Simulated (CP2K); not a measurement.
# Core excitations of methylthioethylene, part 2 of 2

Wanted: line positions and strengths at the C K edge of methylthioethylene.

CP2K 2026.2; core excitations of methylthioethylene by linear-response TDDFT with core-valence separation.

So far. Step 2 (Relaxing the start structure): The optimisation converged. Bond lengths (Å): C1–C2 1.342, C2–S3 1.752, S3–C4 1.813, C–H 1.089 to 1.097.

### Step 4. GW2X correction, C K edge

Level of this step: core excitations by linear-response TDDFT with core-valence separation, all-electron GAPW, PBEh(45%), GW2X correction of the core level (CP2K).

Changed: GW2X switched on. The orbitals of the earlier run with this functional and basis are copied in, so most of the SCF is skipped.

run.inp reads:

```
&GLOBAL
  PROJECT mol
  RUN_TYPE ENERGY
  PRINT_LEVEL LOW
  PREFERRED_DIAG_LIBRARY SCALAPACK
&END GLOBAL
&FORCE_EVAL
  &DFT
    BASIS_SET_FILE_NAME EMSL_BASIS_SETS
    POTENTIAL_FILE_NAME POTENTIAL
    AUTO_BASIS RI_XAS MEDIUM
    CHARGE 0
    &MGRID
      CUTOFF 300
      REL_CUTOFF 50
      NGRIDS 5
    &END MGRID
    &QS
      METHOD GAPW
    &END QS
    &POISSON
      PERIODIC NONE
      PSOLVER WAVELET
    &END POISSON
    &SCF
      SCF_GUESS RESTART
      EPS_SCF 1.0E-07
      MAX_SCF 60
    &END SCF
    &XC
      &XC_FUNCTIONAL
        &HYB_GGA_XC_PBEH
          _BETA 0.45
        &END HYB_GGA_XC_PBEH
      &END XC_FUNCTIONAL
      &HF
        FRACTION 0.45
        &MEMORY
          MAX_MEMORY 4800
        &END MEMORY
      &END HF
    &END XC
    &XAS_TDP
      &DONOR_STATES
        DEFINE_EXCITED BY_INDEX
        ATOM_LIST 1 2 4
        STATE_TYPES 1s 1s 1s
        N_SEARCH 8
        LOCALIZE
      &END DONOR_STATES
      TAMM_DANCOFF T
      N_EXCITED 30
      GRID C 150 200
      &KERNEL
        RI_REGION 3
        &XC_FUNCTIONAL
          &HYB_GGA_XC_PBEH
            _BETA 0.45
          &END HYB_GGA_XC_PBEH
        &END XC_FUNCTIONAL
        &EXACT_EXCHANGE
          FRACTION 0.45
        &END EXACT_EXCHANGE
      &END KERNEL
      &GW2X
      &END GW2X
    &END XAS_TDP
    &LOCALIZE
    &END LOCALIZE
  &END DFT
  &SUBSYS
    &CELL
      ABC 14 14 14
      PERIODIC NONE
    &END CELL
    &TOPOLOGY
      &CENTER_COORDINATES
      &END CENTER_COORDINATES
    &END TOPOLOGY
    &COORD
      C     2.096385   -0.314486   -0.444695
      C     0.790326   -0.292249   -0.135642
      S    -0.228166    1.131901   -0.186944
      C    -1.808511    0.427668    0.353966
      H     2.639484    0.575999   -0.761221
      H     2.653499   -1.248240   -0.385980
      H     0.278572   -1.205486    0.177679
      H    -2.156192   -0.345641   -0.342621
      H    -2.531279    1.251990    0.356176
      H    -1.734117    0.018545    1.369282
    &END COORD
    &KIND C
      BASIS_SET aug-cc-pVDZ
      POTENTIAL ALL
    &END KIND
    &KIND S
      BASIS_SET aug-cc-pVDZ
      POTENTIAL ALL
    &END KIND
    &KIND H
      BASIS_SET aug-cc-pVDZ
      POTENTIAL ALL
    &END KIND
  &END SUBSYS
&END FORCE_EVAL
```

The run is started by

```bash
> OMP_NUM_THREADS=2 cp2k.psmp -i run.inp -o run.out
```

Numbers of over 12 decimals in the logs are rounded to 6 here.

What it wrote:

```text
 [... SCF ...]
 Total energy:                                              -515.864282
 [...]
  # Start of calculations for donor state of type 1s for atom   2 of kind C
    The following localized MO(s) have been associated with the donor state(s)
    based on the overlap with the components of a minimal STO basis:
                                             Spin   MO index     overlap(sum)
                                                1          2          0.98788
    The next best overlap for spin 1 is 0.00000 for MO with index    1
    Mulliken population analysis retricted to the associated MO(s) yields:
                                                  Spin  MO index     charge
                                                     1         2      0.987
    - GW2X correction for donor MO with spin  1 and MO index    2:
                             iteration                convergence (eV)
                                     1                       11.406954
                                     2                        2.125401
                                     3                        0.029882
                                     4                        0.000005
      Final GW2X shift for this donor MO (eV):   5.541081
    Calculations done:
    First singlet XAS excitation energy (eV):                287.363082
    Ionization potentials for XPS (GW2X):                    292.406814
  # Start of calculations for donor state of type 1s for atom   4 of kind C
    The following localized MO(s) have been associated with the donor state(s)
    based on the overlap with the components of a minimal STO basis:
                                             Spin   MO index     overlap(sum)
                                                1          3          0.99210
    The next best overlap for spin 1 is 0.00000 for MO with index    1
    Mulliken population analysis retricted to the associated MO(s) yields:
                                                  Spin  MO index     charge
                                                     1         3      0.992
    - GW2X correction for donor MO with spin  1 and MO index    3:
                             iteration                convergence (eV)
[...]
Final GW2X shift for this donor MO (eV):   5.995881
    Calculations done:
    First singlet XAS excitation energy (eV):                289.827092
    Ionization potentials for XPS (GW2X):                    292.780150
  # Computing the RI 3-center Exchange integrals for batch    2(/   2) of 1 atoms of kind: C
  # Start of calculations for donor state of type 1s for atom   1 of kind C
    The following localized MO(s) have been associated with the donor state(s)
    based on the overlap with the components of a minimal STO basis:
                                             Spin   MO index     overlap(sum)
                                                1          4          0.98694
    The next best overlap for spin 1 is 0.00000 for MO with index    1
    Mulliken population analysis retricted to the associated MO(s) yields:
                                                  Spin  MO index     charge
                                                     1         4      0.986
    - GW2X correction for donor MO with spin  1 and MO index    4:
                             iteration                convergence (eV)
[...]
3                        0.031778
                                     4                        0.000006
      Final GW2X shift for this donor MO (eV):   5.907245
    Calculations done:
    First singlet XAS excitation energy (eV):                286.944511
    Ionization potentials for XPS (GW2X):                    291.718135
  !===========================================================================!
  !     End of TDDFPT driven X-rays absorption spectroscopy calculations      !
  !===========================================================================!
 ENERGY| Total FORCE_EVAL ( QS ) energy [hartree]           -514.600536
```

It took 25 s on 2 threads of Arm Neoverse V2, shared host; peak memory 1.8 GiB; 42 s of CPU time.

The closing ENERGY line (-514.601 Ha) differs from the SCF total energy (-515.864 Ha); it is printed after the GW2X step and isn't used here.

Against PBEh(45%) in aug-cc-pVDZ, the leading lines move by +5.90 eV (C1, to 286.94), +5.54 eV (C2, to 287.36) and +6.00 eV (C4, to 289.83).

| atom | GW2X shift (eV) | core ionisation energy (eV) | leading line (eV) | term value (eV) |
| --- | --- | --- | --- | --- |
| C1 | 5.91 | 291.72 | 286.94 | 4.78 |
| C2 | 5.54 | 292.41 | 287.36 | 5.05 |
| C4 | 6.00 | 292.78 | 289.83 | 2.95 |

### Step 5. Another basis, C K edge

Changed: basis from aug-cc-pVDZ to 6-311G**.

run.inp reads:

```
&GLOBAL
  PROJECT mol
  RUN_TYPE ENERGY
  PRINT_LEVEL LOW
  PREFERRED_DIAG_LIBRARY SCALAPACK
&END GLOBAL
&FORCE_EVAL
  &DFT
    BASIS_SET_FILE_NAME EMSL_BASIS_SETS
    POTENTIAL_FILE_NAME POTENTIAL
    AUTO_BASIS RI_XAS MEDIUM
    CHARGE 0
    &MGRID
      CUTOFF 300
      REL_CUTOFF 50
      NGRIDS 5
    &END MGRID
    &QS
      METHOD GAPW
    &END QS
    &POISSON
      PERIODIC NONE
      PSOLVER WAVELET
    &END POISSON
    &SCF
      SCF_GUESS ATOMIC
      EPS_SCF 1.0E-07
      MAX_SCF 60
    &END SCF
    &XC
      &XC_FUNCTIONAL
        &HYB_GGA_XC_PBEH
          _BETA 0.45
        &END HYB_GGA_XC_PBEH
      &END XC_FUNCTIONAL
      &HF
        FRACTION 0.45
        &MEMORY
          MAX_MEMORY 4800
        &END MEMORY
      &END HF
    &END XC
    &XAS_TDP
      &DONOR_STATES
        DEFINE_EXCITED BY_INDEX
        ATOM_LIST 1 2 4
        STATE_TYPES 1s 1s 1s
        N_SEARCH 8
        LOCALIZE
      &END DONOR_STATES
      TAMM_DANCOFF T
      N_EXCITED 30
      GRID C 150 200
      &KERNEL
        RI_REGION 3
        &XC_FUNCTIONAL
          &HYB_GGA_XC_PBEH
            _BETA 0.45
          &END HYB_GGA_XC_PBEH
        &END XC_FUNCTIONAL
        &EXACT_EXCHANGE
          FRACTION 0.45
        &END EXACT_EXCHANGE
      &END KERNEL
    &END XAS_TDP
    &LOCALIZE
    &END LOCALIZE
  &END DFT
  &SUBSYS
    &CELL
      ABC 14 14 14
      PERIODIC NONE
    &END CELL
    &TOPOLOGY
      &CENTER_COORDINATES
      &END CENTER_COORDINATES
    &END TOPOLOGY
    &COORD
      C     2.096385   -0.314486   -0.444695
      C     0.790326   -0.292249   -0.135642
      S    -0.228166    1.131901   -0.186944
      C    -1.808511    0.427668    0.353966
      H     2.639484    0.575999   -0.761221
      H     2.653499   -1.248240   -0.385980
      H     0.278572   -1.205486    0.177679
      H    -2.156192   -0.345641   -0.342621
      H    -2.531279    1.251990    0.356176
      H    -1.734117    0.018545    1.369282
    &END COORD
    &KIND C
      BASIS_SET 6-311G**
      POTENTIAL ALL
    &END KIND
    &KIND S
      BASIS_SET 6-311G**
      POTENTIAL ALL
    &END KIND
    &KIND H
      BASIS_SET 6-311G**
      POTENTIAL ALL
    &END KIND
  &END SUBSYS
&END FORCE_EVAL
```

What it wrote:

```text
 [... SCF ...]
 Total energy:                                              -515.881528
 [...]
  # Start of calculations for donor state of type 1s for atom   2 of kind C
    The following localized MO(s) have been associated with the donor state(s)
    based on the overlap with the components of a minimal STO basis:
                                             Spin   MO index     overlap(sum)
                                                1          2          0.99970
[...]
Mulliken population analysis retricted to the associated MO(s) yields:
                                                  Spin  MO index     charge
                                                     1         4      1.001
    Calculations done:
    First singlet XAS excitation energy (eV):                280.713178
  !===========================================================================!
  !     End of TDDFPT driven X-rays absorption spectroscopy calculations      !
  !===========================================================================!
 ENERGY| Total FORCE_EVAL ( QS ) energy [hartree]           -515.881528
```

It took 49 s on 2 threads; peak memory 1.6 GiB.

Against PBEh(45%) in aug-cc-pVDZ, the leading lines move by -0.33 eV (C1, to 280.71), -0.24 eV (C2, to 281.58) and -0.24 eV (C4, to 283.59); the strength of C1's goes from 0.0473 to 0.0492. The next line of C1 over the strength cut lies 3.48 eV higher, against 2.90.

```csv
atom,energy (eV),states,"strength, one atom"
C1 (bonded to C and 2 H),280.71,1,0.0492
,284.19,1,0.0067
,284.50,1,0.0257
,285.60,1,0.0058
"C2 (bonded to C, S and H)",281.58,1,0.0564
,284.48,1,0.0359
,284.94,1,0.0204
,286.15,1,0.0049
C4 (bonded to S and 3 H),283.59,1,0.0446
,284.94,1,0.0093
,285.06,1,0.0173
,285.48,1,0.0390
```

### Step 6. The C K edge level by level

```
           level  exact exchange (%)  C1 (eV)  C2 (eV)  C4 (eV)
       PBEh(45%)                  45   281.04   281.82   283.83
PBEh(45%) + GW2X                  45   286.94   287.36   289.83
```

Leading lines.

### Step 7. Results

```json
{
  "C 1s ionisation energy, PBEh(45%) + GW2X": "C1 291.72, C2 292.41 and C4 292.78 eV",
  "C K edge, leading lines, PBEh(45%) + GW2X": "C1 286.94 eV, C2 287.36 eV and C4 289.83 eV"
}
```

**Reading.** At PBEh(45%) + GW2X the leading lines run from C1 (bonded to C and 2 H) to C4 (bonded to S and 3 H) over 2.89 eV. Lines are vertical, at one geometry, with no vibrational structure. GW2X ionisation energies and lines can be off by 1 to 2 eV either way, and a good line position may hide errors that cancel. These values hold no scalar relativity, about 0.1 eV for C 1s. Rydberg lines, and the discretised continuum above threshold, depend on the basis and the box.

[Banner, clock and machine lines of the logs are left out without a mark of their own.]

[Logs are printed without paths, hosts, clocks, repeated set-up lines and the standing remarks that a program may print on its own settings, such as how far it seeks lower states.]

[Hosts, paths, dates, database ids (printed as entryN), source tags and the programs' standing remarks are cut or masked in the printed files.]
